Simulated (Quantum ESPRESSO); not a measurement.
# CaF2, fluorite type, strained in the (001) plane: a series in biaxial strain in the plane, part 4 of 6

What law, if any, do the results for CaF2, fluorite type, strained in the (001) plane follow against biaxial strain in the plane?

Quantum ESPRESSO 7.5; plane-wave DFT, PBE, GBRV ultrasoft pseudopotentials.

So far. Step 2 (Variable-cell relaxation of the reference):  The last row is no step: it is a fresh SCF in the final cell with a new plane-wave basis, -0 meV from the row before. Step 3 (Variable-cell relaxation, -4 %):  The last row is no step: it is a fresh SCF in the final cell with a new plane-wave basis, -0 meV from the row before.

**6. Variable-cell relaxation, -3 %**

File m1.relax.in:

```
&control
  prefix = 'm1.relax'
  outdir = './out'
  pseudo_dir = './pseudo'
  nstep = 40
  forc_conv_thr = 0.001
  calculation = 'vc-relax'
/
&system
  ibrav = 0
  nat = 6
  ntyp = 2
  ecutwfc = 50
  ecutrho = 250
  occupations = 'fixed'
/
&electrons
  conv_thr = 1e-10
  mixing_beta = 0.6
  electron_maxstep = 120
/
&ions
/
&cell
  cell_dofree = 'z'
  press_conv_thr = 0.3
/
ATOMIC_SPECIES
  Ca  40.0780  ca_pbe_v1.uspp.F.UPF
  F   18.9984  f_pbe_v1.4.uspp.F.UPF
CELL_PARAMETERS angstrom
  3.77865210595000 0.00000000000000 0.00000000000000
  0.00000000000000 3.77865210595000 0.00000000000000
  0.00000000000000 0.00000000000000 5.50908995300000
ATOMIC_POSITIONS crystal
  Ca  0.000000000000 0.000000000000 0.000000000000
  F   0.500000000000 0.000000000000 0.250000000400
  F   0.000000000000 0.500000000000 0.250000000400
  Ca  0.500000000000 0.500000000000 0.500000000000
  F   0.500000000000 0.000000000000 0.749999999600
  F   0.000000000000 0.500000000000 0.749999999600
K_POINTS automatic
  6 6 6 0 0 0
```

Command:

```console
$ OMP_NUM_THREADS=1 mpirun -n 4 pw.x -nk 4 -in m1.relax.in > m1.relax.out
```

What it wrote:

```text
[banner, memory and clock lines left out]
Program PWSCF v.7.5 starts
[...]
Message from routine setup:
[...]
number of electrons       =        48.00
     number of Kohn-Sham states=           24
     kinetic-energy cutoff     =      50.0000  Ry
     charge density cutoff     =     250.0000  Ry
[...]
number of k points=    40
[...]
Dense  grid:    35409 G-vectors     FFT dimensions: (  36,  36,  54)
[...]
Starting wfcs are   36 randomized atomic wfcs
[...]
estimated scf accuracy    <       0.68256179 Ry
[...]
estimated scf accuracy    <       0.32464989 Ry
[...]
estimated scf accuracy    <       0.00618673 Ry
[...]
estimated scf accuracy    <       0.00492122 Ry
[...]
estimated scf accuracy    <       0.00003985 Ry
[...]
estimated scf accuracy    <       0.00000792 Ry
[...]
estimated scf accuracy    <       0.00000139 Ry
[...]
estimated scf accuracy    <       0.00000031 Ry
[...]
estimated scf accuracy    <       0.00000004 Ry
[...]
estimated scf accuracy    <          4.8E-09 Ry
[...]
estimated scf accuracy    <          6.7E-10 Ry
[...]
highest occupied level (ev):     3.7853
!    total energy              =    -345.41248784 Ry
     estimated scf accuracy    <          2.2E-11 Ry
[...]
one-electron contribution =    -132.11744416 Ry
     hartree contribution      =      91.46073267 Ry
     xc contribution           =     -61.81062620 Ry
     ewald contribution        =    -242.94515014 Ry
     convergence has been achieved in  12 iterations
[...]
Total force =     0.000000     Total SCF correction =     0.000000
[...]
estimated scf accuracy    <       0.00000533 Ry
[...]
estimated scf accuracy    <       0.00000133 Ry
[...]
estimated scf accuracy    <       0.00000011 Ry
[...]
estimated scf accuracy    <          5.6E-09 Ry
[...]
estimated scf accuracy    <          5.0E-10 Ry
[...]
estimated scf accuracy    <          1.1E-10 Ry
[...]
highest occupied level (ev):     3.7472
!    total energy              =    -345.41293663 Ry
     estimated scf accuracy    <          3.8E-13 Ry
[...]
one-electron contribution =    -132.74157197 Ry
     hartree contribution      =      91.67361356 Ry
     xc contribution           =     -61.79921869 Ry
     ewald contribution        =    -242.54575952 Ry
     convergence has been achieved in   7 iterations
[...]
Total force =     0.000000     Total SCF correction =     0.000000
[...]
estimated scf accuracy    <       0.00001246 Ry
[...]
estimated scf accuracy    <       0.00000334 Ry
[...]
estimated scf accuracy    <       0.00000025 Ry
[...]
estimated scf accuracy    <       0.00000002 Ry
[...]
estimated scf accuracy    <          9.9E-10 Ry
[...]
estimated scf accuracy    <          1.4E-10 Ry
[...]
estimated scf accuracy    <          1.5E-12 Ry
[...]
highest occupied level (ev):     3.6917
!    total energy              =    -345.41331111 Ry
     estimated scf accuracy    <          4.9E-14 Ry
[...]
one-electron contribution =    -133.66922269 Ry
     hartree contribution      =      91.99090145 Ry
     xc contribution           =     -61.78230418 Ry
     ewald contribution        =    -241.95268569 Ry
     convergence has been achieved in   8 iterations
[...]
Total force =     0.000000     Total SCF correction =     0.000000
[...]
estimated scf accuracy    <       0.00000392 Ry
[...]
estimated scf accuracy    <       0.00000101 Ry
[...]
estimated scf accuracy    <       0.00000008 Ry
[...]
estimated scf accuracy    <          4.5E-09 Ry
[...]
estimated scf accuracy    <          3.4E-10 Ry
[...]
estimated scf accuracy    <          6.1E-11 Ry
[...]
highest occupied level (ev):     3.6613
!    total energy              =    -345.41336759 Ry
     estimated scf accuracy    <          6.3E-13 Ry
[...]
one-electron contribution =    -134.18347723 Ry
     hartree contribution      =      92.16725779 Ry
     xc contribution           =     -61.77295135 Ry
     ewald contribution        =    -241.62419681 Ry
     convergence has been achieved in   7 iterations
[...]
Total force =     0.000000     Total SCF correction =     0.000000
[...]
number of electrons       =        48.00
     number of Kohn-Sham states=           24
     kinetic-energy cutoff     =      50.0000  Ry
     charge density cutoff     =     250.0000  Ry
[...]
number of k points=    40
[...]
Dense  grid:    35993 G-vectors     FFT dimensions: (  36,  36,  54)
[...]
Starting wfcs are   36 randomized atomic wfcs
[...]
estimated scf accuracy    <       0.66505136 Ry
[...]
estimated scf accuracy    <       0.31068928 Ry
[...]
estimated scf accuracy    <       0.00586052 Ry
[...]
estimated scf accuracy    <       0.00370805 Ry
[...]
estimated scf accuracy    <       0.00000922 Ry
[...]
estimated scf accuracy    <       0.00000201 Ry
[...]
estimated scf accuracy    <       0.00000151 Ry
[...]
estimated scf accuracy    <       0.00000011 Ry
[...]
estimated scf accuracy    <       0.00000001 Ry
[...]
estimated scf accuracy    <          9.3E-10 Ry
[...]
estimated scf accuracy    <          1.8E-10 Ry
[...]
estimated scf accuracy    <          1.9E-11 Ry
[...]
estimated scf accuracy    <          1.9E-12 Ry
[...]
highest occupied level (ev):     3.6613
!    total energy              =    -345.41338309 Ry
     estimated scf accuracy    <          3.5E-14 Ry
[...]
one-electron contribution =    -134.18348834 Ry
     hartree contribution      =      92.16725967 Ry
     xc contribution           =     -61.77295762 Ry
     ewald contribution        =    -241.62419681 Ry
     convergence has been achieved in  14 iterations
[...]
Total force =     0.000000     Total SCF correction =     0.000000
[...]
```

Elapsed: 75 s, on 4 MPI ranks of Arm Neoverse V1, shared host; peak memory 0.42 GiB.

Step by step:

```
step  energy less that of the first step (eV)  largest force (eV/Å)  volume (Å³)
   1                                   0.0000                0.0000        78.66
   2                                  -0.0061                0.0000        79.05
   3                                  -0.0112                0.0000        79.64
   4                                  -0.0120                0.0000        79.97
   5                                  -0.0122                0.0000        79.97
```

```
conventional cell, symmetrised  before  after  change
                         a (Å)   3.779  3.779  +0.0 %
                         b (Å)   3.779  3.779  +0.0 %
                         c (Å)   5.509  5.601  +1.7 %
              volume (Å³/atom)   13.11  13.33  +1.7 %
```

Final coordinates:

```xyz
6
Lattice="3.7787 0.0000 0.0000 0.0000 3.7787 0.0000 0.0000 0.0000 5.6009" Properties=species:S:1:pos:R:3 pbc="T T T"
Ca    0.0000    0.0000    0.0000
F     1.8893    0.0000    1.4002
F     0.0000    1.8893    1.4002
Ca    1.8893    1.8893    2.8005
F     1.8893    0.0000    4.2007
F     0.0000    1.8893    4.2007
```

 The last row is no step: it is a fresh SCF in the final cell with a new plane-wave basis, -0 meV from the row before.

This step gave:

* free energy: -4699.5885 eV
* valence top, on the run's zero: 3.661 eV

**7. Self-consistent run, -3 %**

File m1.scf.in:

```
&control
  prefix = 'm1.scf'
  outdir = './out'
  pseudo_dir = './pseudo'
  calculation = 'scf'
  tprnfor = .true.
/
&system
  ibrav = 0
  nat = 6
  ntyp = 2
  ecutwfc = 40
  ecutrho = 200
  occupations = 'fixed'
  nbnd = 28
/
&electrons
  conv_thr = 1e-09
  mixing_beta = 0.6
  electron_maxstep = 120
/
ATOMIC_SPECIES
  Ca  40.0780  ca_pbe_v1.uspp.F.UPF
  F   18.9984  f_pbe_v1.4.uspp.F.UPF
CELL_PARAMETERS angstrom
  3.77865210600000 0.00000000000000 0.00000000000000
  0.00000000000000 3.77865210600000 0.00000000000000
  0.00000000000000 0.00000000000000 5.60094868000000
ATOMIC_POSITIONS crystal
  Ca  0.000000000000 0.000000000000 0.000000000000
  F   0.500000000000 0.000000000000 0.250000000200
  F   0.000000000000 0.500000000000 0.250000000200
  Ca  0.500000000000 0.500000000000 0.500000000000
  F   0.500000000000 0.000000000000 0.749999999800
  F   0.000000000000 0.500000000000 0.749999999800
K_POINTS automatic
  6 6 6 0 0 0
```

Command:

```console
$ OMP_NUM_THREADS=1 mpirun -n 4 pw.x -nk 4 -in m1.scf.in > m1.scf.out
```

What it wrote:

```text
[banner, memory and clock lines left out]
Program PWSCF v.7.5 starts
[...]
Message from routine setup:
[...]
number of electrons       =        48.00
     number of Kohn-Sham states=           28
     kinetic-energy cutoff     =      40.0000  Ry
     charge density cutoff     =     200.0000  Ry
[...]
number of k points=    40
[...]
Dense  grid:    25747 G-vectors     FFT dimensions: (  36,  36,  48)
[...]
Starting wfcs are   36 randomized atomic wfcs
[...]
estimated scf accuracy    <       0.68515301 Ry
[...]
estimated scf accuracy    <       0.32963205 Ry
[...]
estimated scf accuracy    <       0.00610885 Ry
[...]
estimated scf accuracy    <       0.00303596 Ry
[...]
estimated scf accuracy    <       0.00000792 Ry
[...]
estimated scf accuracy    <       0.00000110 Ry
[...]
estimated scf accuracy    <       0.00000091 Ry
[...]
estimated scf accuracy    <       0.00000033 Ry
[...]
estimated scf accuracy    <          6.7E-09 Ry
[...]
estimated scf accuracy    <          2.6E-09 Ry
[...]
highest occupied, lowest unoccupied level (ev):     3.6609   10.9113
!    total energy              =    -345.41229521 Ry
     estimated scf accuracy    <          3.4E-10 Ry
[...]
one-electron contribution =    -134.18106826 Ry
     hartree contribution      =      92.16593324 Ry
     xc contribution           =     -61.77296338 Ry
     ewald contribution        =    -241.62419682 Ry
     convergence has been achieved in  11 iterations
[...]
Total force =     0.000000     Total SCF correction =     0.000000
[...]
```

The job ended after 13 s (4 MPI ranks; peak memory 0.34 GiB; 52 s of CPU time).

This step gave:

- free energy: -4699.5737 eV
- conduction bottom, on the run's zero: 10.91 eV

**8. Complex band structure, -3 %**

File m1.cbs.in:

```
&inputcond
  outdir = './out'
  prefixl = 'm1.scf'
  band_file = 'm1.cbs'
  ikind = 0
  ewind = 4.0
  epsproj = 1e-05
  nz1 = 7
  energy0 = 9.45
  denergy = -0.15
/
3
  0.00000000 0.00000000 1.00000000
  0.50000000 0.00000000 1.00000000
  0.50000000 0.50000000 1.00000000
71
```

Command:

```console
$ OMP_NUM_THREADS=1 mpirun -n 4 pwcond.x -in m1.cbs.in > m1.cbs.out
```

What it wrote:

```text
[banner, memory and clock lines left out]
Program PWCOND v.7.5 starts
[citation notice left out]

[...]
./out/m1.scf.save/

     IMPORTANT: XC functional enforced from input :
     Exchange-correlation= PBE
                           (   1   4   3   4   0   0   0)
     Any further DFT definition will be discarded
     Please, verify this is what you really want

     Check: negative core charge=   -0.000001
     Reading collected, re-writing distributed wavefunctions

===== INPUT FILE containing the left lead =====

     GEOMETRY:

[...]
Right moving states:
   k1(2pi/a)   k2(2pi/a)   E-Ef (eV)
  -0.2873197  -0.0000000  -0.9000000
  -0.2873197  -0.0000000  -0.9000000
 Left moving states:
   k1(2pi/a)   k2(2pi/a)   E-Ef (eV)
   0.2873197   0.0000000  -0.9000000
   0.2873197   0.0000000  -0.9000000

---  E-Ef =   -1.0500000  k =    0.5000000   0.5000000
---  ie =         71  ik =          3
 Nchannels of the left tip =            2
 Right moving states:
   k1(2pi/a)   k2(2pi/a)   E-Ef (eV)
  -0.3925042  -0.0000000  -1.0500000
  -0.3925042  -0.0000000  -1.0500000
 Left moving states:
   k1(2pi/a)   k2(2pi/a)   E-Ef (eV)
   0.3925042  -0.0000000  -1.0500000
   0.3925042  -0.0000000  -1.0500000

[...]
```

Elapsed: 3 min, on 4 MPI ranks; peak memory 0.26 GiB; 12 min of CPU time.

K across = (0, 0) in the cell's reciprocal vectors; values within 0.0025 1/Å of each other count once, columns are sorted by size at each energy, a dash where no further value was kept. Table of Im kz of the slowest decaying states by energy, zero at the highest filled level of the SCF mesh:

```csv
energy (eV),decay 1 (Å⁻¹),decay 2 (Å⁻¹),decay 3 (Å⁻¹)
-1.05,0.482,0.917,1.36
-0.75,0.458,0.838,1.34
-0.45,0.139,0.271,0.692
-0.15,0.153,0.256,0.466
0.00,0.232,0.293,0.617
0.15,0.286,0.325,0.701
0.30,0.328,0.351,0.761
0.60,0.394,0.847,1.27
0.90,0.428,0.443,0.907
1.20,0.454,0.482,0.954
1.50,0.476,0.513,0.991
1.80,0.492,0.539,1.02
2.10,0.505,0.561,1.05
2.40,0.515,0.579,1.07
2.70,0.521,0.593,1.09
2.85,0.524,0.599,1.09
3.15,0.526,0.61,1.10
3.45,0.525,0.618,1.07
3.75,0.521,0.624,1.05
4.05,0.515,0.627,1.02
4.35,0.506,0.629,0.992
4.65,0.493,0.629,0.962
4.95,0.477,0.626,0.93
5.25,0.457,0.622,0.895
5.55,0.432,0.616,0.859
5.70,0.418,0.612,0.839
6.00,0.385,0.602,0.797
6.30,0.344,0.59,0.751
6.60,0.291,0.575,0.698
6.90,0.219,0.558,0.637
7.20,0.084,0.536,0.564
7.50,0.469,0.511,0.756
7.80,0.326,0.48,0.722
8.10,0.442,0.682,0.819
8.25,0.42,0.659,0.773
8.55,0.148,0.366,0.6
8.85,0.188,0.292,0.499
9.15,0.17,0.299,0.401
9.45,0.498,0.988,1.84
```

(Part 4 of 6 ends here.)

[Logs are printed without paths, hosts, clocks, repeated set-up lines and the standing remarks that a program may print on its own settings, such as how far it seeks lower states.]

[Hosts, paths, dates, database ids (printed as entryN), source tags and the programs' standing remarks are cut or masked in the printed files.]

[Maps of the electrostatic potential energy from the unnamed code leave out the sawtooth potential of an applied field or a dipole correction, so their vacuum need not be flat; planar profiles and work functions include it.]
